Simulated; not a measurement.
# Thickness series of a TaN/AlN/TaC junction, part 5 of 6

Aim: the conductance of TaN/AlN/TaC junctions as the barrier thickens. The lower electrode is TaN rock salt(111), the upper one TaC rock salt(111); the barrier is AlN wurtzite(0001) (whole bilayers). In the first transport cell, after relaxation, the nearest pair of electrode and barrier is N–Al at 2.54 Å, at a slant, at the lower face and Ta–N at 2.11 Å, along the normal, at the upper one. All share a net of side 3.125 Å, which strains the lower electrode by +0.0 %, the upper one by -1.4 % and the barrier by -0.2 %, against typed lattice constants near PBE's. The first steps treat the bulk electrodes alone.

PBE DFT, plane waves, PAW files (the session's first sound run).

So far, transmission at the Fermi level (a spin, zone mean): step 5 (transmission over a wide range of energy) 1.0e-4; step 6 (conductance, atomic planes in the barrier 4, gap between the electrodes 7.03 Å) 0.0230; step 7 (conductance on a fine mesh, 38 atoms) 1.4e-4. Also channels of the lower lead: step 5 1.88; step 7 1.85.

### Step 8. Conductance, atomic planes in the barrier 12, gap between the electrodes 17.03 Å

Level of this step: PBE DFT, plane waves, PAW files; ballistic transmission by layer matching between semi-infinite leads.

System of this step: TaN/AlN/TaC. The cell holds 42 atoms: 14 N, 15 Ta, 6 Al and 7 C. Cell: a = 3.125 Å, b = 3.125 Å, c = 66.802 Å, α = 90.0°, β = 90.0°, γ = 120.0°. Regions: left electrode, 15 atoms (8 N and 7 Ta); barrier, 12 atoms (6 N and 6 Al); right electrode, 15 atoms (8 Ta and 7 C). Vacuum lies along c.

Barrier layers are added or taken out in the middle, and the relaxed faces stay.

input.yaml

```yaml
crystal:
  lattice:
    - [3.125, 0.0, 0.0]
    - [-1.5625, 2.7063293868, 0.0]
    - [0.0, 0.0, 66.8022277242]
  atoms:
    - { symbol: "N", position: [0.66666667, 0.33333333, 0.1047869246] }
    - { symbol: Ta, position: [0.0, 0.0, 0.1238440068] }
    - { symbol: "N", position: [0.33333333, 0.66666667, 0.1429010889] }
    - { symbol: Ta, position: [0.66666667, 0.33333333, 0.161958171] }
    - { symbol: "N", position: [0.0, 0.0, 0.1810152532] }
    - { symbol: Ta, position: [0.33333333, 0.66666667, 0.2000723353] }
    - { symbol: "N", position: [0.66666667, 0.33333333, 0.2191294175] }
    - { symbol: Ta, position: [0.0, 0.0, 0.2381864996] }
    - { symbol: "N", position: [0.33333333, 0.66666667, 0.2572435818] }
    - { symbol: Ta, position: [0.66666667, 0.33333333, 0.2763006639] }
    - { symbol: "N", position: [0.0, 0.0, 0.2953577461] }
    - { symbol: Ta, position: [0.33333333, 0.66666667, 0.3144148282] }
    - { symbol: "N", position: [0.66666667, 0.33333333, 0.3334719104] }
    - { symbol: Ta, position: [0.0, 0.0, 0.3525289925] }
    - { symbol: "N", position: [0.33333333, 0.66666667, 0.3700716645] }
    - { symbol: "N", position: [0.66666667, 0.33333333, 0.4059221583] }
    - { symbol: Al, position: [0.0, 0.0, 0.3967329049] }
    - { symbol: "N", position: [0.0, 0.0, 0.4436087807] }
    - { symbol: Al, position: [0.66666667, 0.33333333, 0.4344680862] }
    - { symbol: "N", position: [0.66666667, 0.33333333, 0.4812747352] }
    - { symbol: Al, position: [0.0, 0.0, 0.4721399968] }
    - { symbol: "N", position: [0.0, 0.0, 0.5185013651] }
    - { symbol: Al, position: [0.66666667, 0.33333333, 0.5093606706] }
    - { symbol: "N", position: [0.66666667, 0.33333333, 0.5561673196] }
    - { symbol: Al, position: [0.0, 0.0, 0.5470325812] }
    - { symbol: "N", position: [0.0, 0.0, 0.5933939495] }
    - { symbol: Al, position: [0.66666667, 0.33333333, 0.5847261953] }
    - { symbol: Ta, position: [0.0, 0.0, 0.6250291093] }
    - { symbol: C, position: [0.33333333, 0.66666667, 0.641496598] }
    - { symbol: Ta, position: [0.66666667, 0.33333333, 0.6610132501] }
    - { symbol: C, position: [0.0, 0.0, 0.6805299022] }
    - { symbol: Ta, position: [0.33333333, 0.66666667, 0.7000465543] }
    - { symbol: C, position: [0.66666667, 0.33333333, 0.7195632064] }
    - { symbol: Ta, position: [0.0, 0.0, 0.7390798585] }
    - { symbol: C, position: [0.33333333, 0.66666667, 0.7585965106] }
    - { symbol: Ta, position: [0.66666667, 0.33333333, 0.7781131627] }
    - { symbol: C, position: [0.0, 0.0, 0.7976298148] }
    - { symbol: Ta, position: [0.33333333, 0.66666667, 0.817146467] }
    - { symbol: C, position: [0.66666667, 0.33333333, 0.8366631191] }
    - { symbol: Ta, position: [0.0, 0.0, 0.8561797712] }
    - { symbol: C, position: [0.33333333, 0.66666667, 0.8756964233] }
    - { symbol: Ta, position: [0.66666667, 0.33333333, 0.8952130754] }
kpoints:
  mp_grid: { grid: [12, 12, 1] }
scf:
  occupations: { method: fermi_dirac, width: 0.1 }
  max_iter: 150
hamiltonian:
  xc: pbe
output:
  transmission:
    kmesh: [30, 30]
    e_range: [-0.26, 0.27]
    de: 0.0375
    leads: [[6, 8], [34, 36]]
```

Command:

```console
dft run input.yaml --threads 4 --pin off --max-ram 12288MiB --backend cpu --events-out ev --progress --plain --runs-dir out
```

Numbers of over 12 decimals in the logs are rounded to 6 here.

What it wrote:

```text
[...]
Crystal: 42 atoms, lattice volume = 564.965 Å³
Basis set: ecut = 420 eV, 10963 PW (Γ)
Bands: 198, of which v1, the nominal top of the filled ones, is band 156 counted from 1 (155 counted from 0)
Symmetry: 6 space group operations
[...]
k-points: 19 of 144 (time reversal used)
[...]
channels       : 1.846667e0 a spin
[...]
slowest decay  : 0.0242 /Å at (0.3333, 0.3333)
[...]
filled         : 4.5 meV over the level at which it is neutral
    channels       : 1.233333e0 a spin
[...]
slowest decay  : 0.1309 /Å at (0.3333, 0.3000)
  junction   : crystal 0 to crystal 1, 16.04 to 49.25 Å
    transmission   : 5.460708e-6 a spin
[...]
resistance     : 2.0181e2 Ω µm² beyond half of each lead's own
[key lines of the parts left out:]
SCF converged after 13 iterations
Free energy (F): -159376.046700 eV
Fermi energy:    12.687095 eV
```

Elapsed: 4.8 min, on 4 threads of Arm Neoverse V1, shared host; peak memory 3.2 GiB.

G = 5.0e9 S/m² (1/G = 202 Ω µm²), 0.039 times the step before of this kind. The largest error estimate is 81 %, from the leads' potential steps. In the worse lead the potential repeats within 43 meV, which the program flags as too much for a lead, so G carries that doubt.

### Step 9. Conductance, atomic planes in the barrier 16, gap between the electrodes 22.03 Å

System of this step: TaN/AlN/TaC. The cell holds 46 atoms: 16 N, 15 Ta, 8 Al and 7 C. Cell: a = 3.125 Å, b = 3.125 Å, c = 71.805 Å, α = 90.0°, β = 90.0°, γ = 120.0°. Regions: left electrode, 15 atoms (8 N and 7 Ta); barrier, 16 atoms (8 N and 8 Al); right electrode, 15 atoms (8 Ta and 7 C). Vacuum lies along c.

Barrier layers are added or taken out in the middle, and the relaxed faces stay.

input.yaml

```yaml
crystal:
  lattice:
    - [3.125, 0.0, 0.0]
    - [-1.5625, 2.7063293868, 0.0]
    - [0.0, 0.0, 71.8052192046]
  atoms:
    - { symbol: "N", position: [0.66666667, 0.33333333, 0.0974859499] }
    - { symbol: Ta, position: [0.0, 0.0, 0.1152152397] }
    - { symbol: "N", position: [0.33333333, 0.66666667, 0.1329445295] }
    - { symbol: Ta, position: [0.66666667, 0.33333333, 0.1506738193] }
    - { symbol: "N", position: [0.0, 0.0, 0.1684031091] }
    - { symbol: Ta, position: [0.33333333, 0.66666667, 0.1861323989] }
    - { symbol: "N", position: [0.66666667, 0.33333333, 0.2038616887] }
    - { symbol: Ta, position: [0.0, 0.0, 0.2215909786] }
    - { symbol: "N", position: [0.33333333, 0.66666667, 0.2393202684] }
    - { symbol: Ta, position: [0.66666667, 0.33333333, 0.2570495582] }
    - { symbol: "N", position: [0.0, 0.0, 0.274778848] }
    - { symbol: Ta, position: [0.33333333, 0.66666667, 0.2925081378] }
    - { symbol: "N", position: [0.66666667, 0.33333333, 0.3102374276] }
    - { symbol: Ta, position: [0.0, 0.0, 0.3279667174] }
    - { symbol: "N", position: [0.33333333, 0.66666667, 0.3442871128] }
    - { symbol: "N", position: [0.66666667, 0.33333333, 0.377639742] }
    - { symbol: Al, position: [0.0, 0.0, 0.3690907451] }
    - { symbol: "N", position: [0.0, 0.0, 0.4127005685] }
    - { symbol: Al, position: [0.66666667, 0.33333333, 0.4041967472] }
    - { symbol: "N", position: [0.66666667, 0.33333333, 0.4477421671] }
    - { symbol: Al, position: [0.0, 0.0, 0.4392438869] }
    - { symbol: "N", position: [0.0, 0.0, 0.4823750509] }
    - { symbol: Al, position: [0.66666667, 0.33333333, 0.4738712296] }
    - { symbol: "N", position: [0.66666667, 0.33333333, 0.5174166495] }
    - { symbol: Al, position: [0.0, 0.0, 0.5089183693] }
    - { symbol: "N", position: [0.0, 0.0, 0.5520495332] }
    - { symbol: Al, position: [0.66666667, 0.33333333, 0.5435457119] }
    - { symbol: "N", position: [0.66666667, 0.33333333, 0.5870911319] }
    - { symbol: Al, position: [0.0, 0.0, 0.5785928517] }
    - { symbol: "N", position: [0.0, 0.0, 0.6217240156] }
    - { symbol: Al, position: [0.66666667, 0.33333333, 0.6136601827] }
    - { symbol: Ta, position: [0.0, 0.0, 0.651155012] }
    - { symbol: C, position: [0.33333333, 0.66666667, 0.6664751369] }
    - { symbol: Ta, position: [0.66666667, 0.33333333, 0.6846319764] }
    - { symbol: C, position: [0.0, 0.0, 0.7027888159] }
    - { symbol: Ta, position: [0.33333333, 0.66666667, 0.7209456554] }
    - { symbol: C, position: [0.66666667, 0.33333333, 0.7391024948] }
    - { symbol: Ta, position: [0.0, 0.0, 0.7572593343] }
    - { symbol: C, position: [0.33333333, 0.66666667, 0.7754161738] }
    - { symbol: Ta, position: [0.66666667, 0.33333333, 0.7935730133] }
    - { symbol: C, position: [0.0, 0.0, 0.8117298527] }
    - { symbol: Ta, position: [0.33333333, 0.66666667, 0.8298866922] }
    - { symbol: C, position: [0.66666667, 0.33333333, 0.8480435317] }
    - { symbol: Ta, position: [0.0, 0.0, 0.8662003712] }
    - { symbol: C, position: [0.33333333, 0.66666667, 0.8843572107] }
    - { symbol: Ta, position: [0.66666667, 0.33333333, 0.9025140501] }
kpoints:
  mp_grid: { grid: [12, 12, 1] }
scf:
  occupations: { method: fermi_dirac, width: 0.1 }
  max_iter: 150
hamiltonian:
  xc: pbe
output:
  transmission:
    kmesh: [30, 30]
    e_range: [-0.26, 0.27]
    de: 0.0375
    leads: [[6, 8], [38, 40]]
```

What it wrote:

```text
[...]
Crystal: 46 atoms, lattice volume = 607.277 Å³
Basis set: ecut = 420 eV, 11771 PW (Γ)
Bands: 210, of which v1, the nominal top of the filled ones, is band 164 counted from 1 (163 counted from 0)
Symmetry: 6 space group operations
[...]
k-points: 19 of 144 (time reversal used)
[...]
channels       : 1.846667e0 a spin
[...]
slowest decay  : 0.0237 /Å at (0.3333, 0.3333)
[...]
filled         : 4.5 meV over the level at which it is neutral
    channels       : 1.233333e0 a spin
[...]
slowest decay  : 0.1309 /Å at (0.3333, 0.3000)
  junction   : crystal 0 to crystal 1, 15.79 to 54.25 Å
    transmission   : 9.893953e-8 a spin
[...]
resistance     : 1.1413e4 Ω µm² beyond half of each lead's own
[key lines of the parts left out:]
SCF converged after 13 iterations
Free energy (F): -161224.546816 eV
Fermi energy:    12.412236 eV
```

Elapsed: 5.4 min, on 4 threads; peak memory 3.6 GiB; 20 min of CPU time.

One spin. Transmission, zone mean against energy, zero at the Fermi level:

```tsv
energy (eV)	transmission, zone mean
-0.260	4.6e-8
-0.223	5.3e-8
-0.185	6.4e-8
-0.147	6.9e-8
-0.110	6.8e-8
-0.072	7.2e-8
-0.035	8.3e-8
0.003	9.9e-8
0.040	1.1e-7
0.077	1.1e-7
0.115	1.4e-7
0.152	1.7e-7
0.190	2.0e-7
0.228	2.0e-7
0.265	3.8e-7
```

G = 8.8e7 S/m² (1/G = 11413 Ω µm²), 0.018 times the step before of this kind. The largest error estimate is 154 %, from the leads' potential steps. In the worse lead the potential repeats within 85 meV, which the program flags as too much for a lead, so G carries that doubt.

### Step 10. The series together

Times are for 4 threads of Arm Neoverse V1, shared host. Results by setting:

```tsv
no.	gap between the electrodes (Å)	junction conductance (S/m²)	resistance-area product beyond the leads (Ω um²)	time	memory (GiB)
1	7.03	2.03e13	0.04851	3.4 min	2.5
2	12.03	1.26e11	7.921	3.9 min	2.8
3	17.03	4.96e9	201.8	4.8 min	3.2
4	22.03	87620000	11413	5.4 min	3.6
```

The runs together. Table of transmission, zone mean by energy, zero at the Fermi level:

```tsv
energy (eV)	7.03	12.03	17.03	22.03
-0.260	0.0205	1.5e-4	4.7e-6	4.6e-8
-0.223	0.0212	1.6e-4	5.1e-6	5.3e-8
-0.185	0.0225	1.8e-4	5.4e-6	6.4e-8
-0.147	0.0223	1.9e-4	5.4e-6	6.9e-8
-0.110	0.0211	1.7e-4	5.1e-6	6.8e-8
-0.072	0.0199	1.5e-4	5.2e-6	7.2e-8
-0.035	0.0214	1.4e-4	5.4e-6	8.3e-8
0.003	0.0230	1.4e-4	5.5e-6	9.9e-8
0.040	0.0226	1.4e-4	5.5e-6	1.1e-7
0.077	0.0205	1.3e-4	5.1e-6	1.1e-7
0.115	0.0236	1.3e-4	6.0e-6	1.4e-7
0.152	0.0274	1.3e-4	6.0e-6	1.7e-7
0.190	0.0286	1.3e-4	6.1e-6	2.0e-7
0.228	0.0270	1.2e-4	5.6e-6	2.0e-7
0.265	0.0367	1.6e-4	8.7e-6	3.8e-7
```

### Step 11. Fit against thickness

This step: Fit of the logarithm of the conductance against the barrier's thickness, from PBE DFT, plane waves, PAW files.

No new run: the logarithm is fitted against the thickness.

This step gave:

```yaml
decay_constant_of_the_conductance: 0.81 Å⁻¹
r_m_s_misfit_of_ln_g: 0.39
```

From the end points alone, β = ln(2.03e+13 / 8.76e+07) / 15.00 Å = 12.35 / 15.00 Å = 0.82 Å⁻¹. One end point carries an error estimate of 154 %; a factor of 2.5 on it would move β by 0.06 Å⁻¹.

### Step 12. A repeat with changed settings, 38 atoms

This step: PBE DFT, plane waves, PAW files; ballistic transmission by layer matching between semi-infinite leads; changed: output.transmission.leads = null.

System of this step: TaN/AlN/TaC. The cell holds 38 atoms: 12 N, 15 Ta, 4 Al and 7 C. Its edges and angles: a = 3.125 Å, b = 3.125 Å, c = 61.799 Å, α = 90.0°, β = 90.0°, γ = 120.0°. Regions: left electrode, 15 atoms (8 N and 7 Ta); barrier, 8 atoms (4 N and 4 Al); right electrode, 15 atoms (8 Ta and 7 C). Vacuum lies along c.

This run repeats an earlier one, its twin (the spectrum run, 8 atomic planes between the electrodes), with one setting changed (output.transmission.leads; files written aside). It is meant to test whether the program finds a usable lead, or takes the one named. Where the input is shown as a difference, that is against the step before, not the twin.

input.yaml

```yaml
crystal:
  lattice:
    - [3.125, 0.0, 0.0]
    - [-1.5625, 2.7063293868, 0.0]
    - [0.0, 0.0, 61.7992362437]
  atoms:
    - { symbol: "N", position: [0.66666667, 0.33333333, 0.1132700083] }
    - { symbol: Ta, position: [0.0, 0.0, 0.1338698671] }
    - { symbol: "N", position: [0.33333333, 0.66666667, 0.1544697259] }
    - { symbol: Ta, position: [0.66666667, 0.33333333, 0.1750695847] }
    - { symbol: "N", position: [0.0, 0.0, 0.1956694435] }
    - { symbol: Ta, position: [0.33333333, 0.66666667, 0.2162693023] }
    - { symbol: "N", position: [0.66666667, 0.33333333, 0.2368691611] }
    - { symbol: Ta, position: [0.0, 0.0, 0.2574690199] }
    - { symbol: "N", position: [0.33333333, 0.66666667, 0.2780688788] }
    - { symbol: Ta, position: [0.66666667, 0.33333333, 0.2986687376] }
    - { symbol: "N", position: [0.0, 0.0, 0.3192685964] }
    - { symbol: Ta, position: [0.33333333, 0.66666667, 0.3398684552] }
    - { symbol: "N", position: [0.66666667, 0.33333333, 0.360468314] }
    - { symbol: Ta, position: [0.0, 0.0, 0.3810681728] }
    - { symbol: "N", position: [0.33333333, 0.66666667, 0.4000310216] }
    - { symbol: "N", position: [0.66666667, 0.33333333, 0.438783812] }
    - { symbol: Al, position: [0.0, 0.0, 0.4288506375] }
    - { symbol: "N", position: [0.0, 0.0, 0.4795213758] }
    - { symbol: Al, position: [0.66666667, 0.33333333, 0.4696406913] }
    - { symbol: "N", position: [0.66666667, 0.33333333, 0.5202365986] }
    - { symbol: Al, position: [0.0, 0.0, 0.5103623524] }
    - { symbol: "N", position: [0.0, 0.0, 0.560476931] }
    - { symbol: Al, position: [0.66666667, 0.33333333, 0.5511074739] }
    - { symbol: Ta, position: [0.0, 0.0, 0.5946731326] }
    - { symbol: C, position: [0.33333333, 0.66666667, 0.612473756] }
    - { symbol: Ta, position: [0.66666667, 0.33333333, 0.6335703895] }
    - { symbol: C, position: [0.0, 0.0, 0.6546670231] }
    - { symbol: Ta, position: [0.33333333, 0.66666667, 0.6757636566] }
    - { symbol: C, position: [0.66666667, 0.33333333, 0.6968602901] }
    - { symbol: Ta, position: [0.0, 0.0, 0.7179569236] }
    - { symbol: C, position: [0.33333333, 0.66666667, 0.7390535571] }
    - { symbol: Ta, position: [0.66666667, 0.33333333, 0.7601501906] }
    - { symbol: C, position: [0.0, 0.0, 0.7812468242] }
    - { symbol: Ta, position: [0.33333333, 0.66666667, 0.8023434577] }
    - { symbol: C, position: [0.66666667, 0.33333333, 0.8234400912] }
    - { symbol: Ta, position: [0.0, 0.0, 0.8445367247] }
    - { symbol: C, position: [0.33333333, 0.66666667, 0.8656333582] }
    - { symbol: Ta, position: [0.66666667, 0.33333333, 0.8867299917] }
kpoints:
  mp_grid: { grid: [12, 12, 1] }
scf:
  occupations: { method: fermi_dirac, width: 0.1 }
  max_iter: 150
hamiltonian:
  xc: pbe
output:
  transmission: { kmesh: [12, 12], e_range: [-4, 2], de: 0.1 }
  dos: { projected: true, e_range: [-6, 5], de: 0.05 }
  write_potential: true
  write_density: true
  volumetric_format: npy
```

What it wrote:

```text
[...]
Crystal: 38 atoms, lattice volume = 522.653 Å³
Basis set: ecut = 420 eV, 10143 PW (Γ)
Bands: 186, of which v1, the nominal top of the filled ones, is band 148 counted from 1 (147 counted from 0)
Symmetry: 6 space group operations
[...]
k-points: 19 of 144 (time reversal used)
[...]
SCF iter   1: F=—  HF=-157528.413403 eV  |F-HF|=—  |Δ(HF+E_count)|=         —  Δρ=1.50e-2  dr2=1.92e2  ethr=1.77e-3  ⟨swp⟩=7.9  Hψ=17136  notcnv=0  defer=11
[...]
SCF iter  11: F=-157527.548967 eV  HF=-157527.548967 eV  |F-HF|=2.81e-8  |Δ(HF+E_count)|=   1.75e-9  Δρ=1.05e-6  dr2=3.38e-8  ethr=3.39e-11  ⟨swp⟩=12.6  Hψ=10572  notcnv=0
SCF 1 converged in 11 iterations: F = -157527.548967 eV  dr2 = 3.38e-8
[...]
transmission: 280 of 2793 steps passed
transmission: 562 of 2793 steps passed
[...]
transmission: 2793 of 2793 steps passed
[...]
SCF converged after 11 iterations
Free energy (F): -157527.548967 eV
[...]
Internal energy: -157527.146581 eV  (E = F + TS)
E sigma→0 (E₀):  -157527.347774 eV
Entropy (-TS):   -0.402387 eV (-10.589 meV/atom)
Fermi energy:    13.006586 eV
[...]
--- Band table (eV; the first three rows and the last of 19) ---
  k-point 0: bands = [... 144 lower, 11.9244, 12.2693, 12.3086, 12.3086, 12.4325, 12.4792, 12.4792, 12.8660, ... 34 higher]
  k-point 1: bands = [... 144 lower, 12.1114, 12.1465, 12.1785, 12.3829, 12.5404, 12.5750, 12.5978, 12.7052, ... 34 higher]
  k-point 2: bands = [... 144 lower, 12.1719, 12.4123, 12.4340, 12.6718, 12.6754, 12.7212, 12.8463, 13.0153, ... 34 higher]
  k-point 18: bands = [... 144 lower, 12.9542, 12.9653, 13.4639, 13.6197, 13.6511, 13.8033, 13.8681, 13.9442, ... 34 higher]
--- Transmission ---
  basis      : 73 plane waves across, 101 finite elements along
  points     : 19, standing for a mesh of 12 x 12
[...]
channels       : 1.875000e0 a spin
[...]
slowest decay  : 0.0233 /Å at (0.3333, 0.3333)
  crystal 1  : C1Ta1, at the sites [30, 32], period 2.6075 Å, over 18.25 Å; its Hamiltonian steps by up to 31.5 meV: too much for a lead, lay more layers or, if its atoms are ordered, name the step of that order
[...]
channels       : 1.250000e0 a spin
[...]
slowest decay  : 0.2935 /Å at (0.3333, 0.3333)
  junction   : crystal 0 to crystal 1, 15.79 to 44.49 Å
    transmission   : 9.988705e-5 a spin
[...]
junction   : crystal 0 to crystal 0, 15.79 to 75.04 Å
    transmission   : 2.811214e-17 a spin
[...]
junction   : crystal 1 to crystal 0, 47.10 to 75.04 Å
    transmission   : 2.220848e-12 a spin
[...]
junction   : crystal 1 to crystal 1, 47.10 to 106.29 Å
    transmission   : 2.722920e-15 a spin
[...]
```

Run time: 4.2 min. Hardware: 4 threads; peak memory 3.3 GiB; 16 min of CPU time.

This number moved little. The transmission at the Fermi level, both spins, is 2.0e-4 against 2.0e-4 in the twin: no change within 1 %.

Side by side:

```tsv
quantity	this run	sound run	difference
transmission at the Fermi level (a spin, zone mean)	9.989e-5	9.992e-5	-3.5e-8
potential step in the upper lead (meV)	31.5	43	-11.5
```

One result that differs is the potential step in the upper lead, 31.5 meV against 43 meV.

(Continued in part 6 of 6.)

[Logs are printed without paths, hosts, clocks, repeated set-up lines and the standing remarks that a program may print on its own settings, such as how far it seeks lower states.]

[Hosts, paths, dates, database ids (printed as entryN), source tags and the programs' standing remarks are cut or masked in the printed files.]
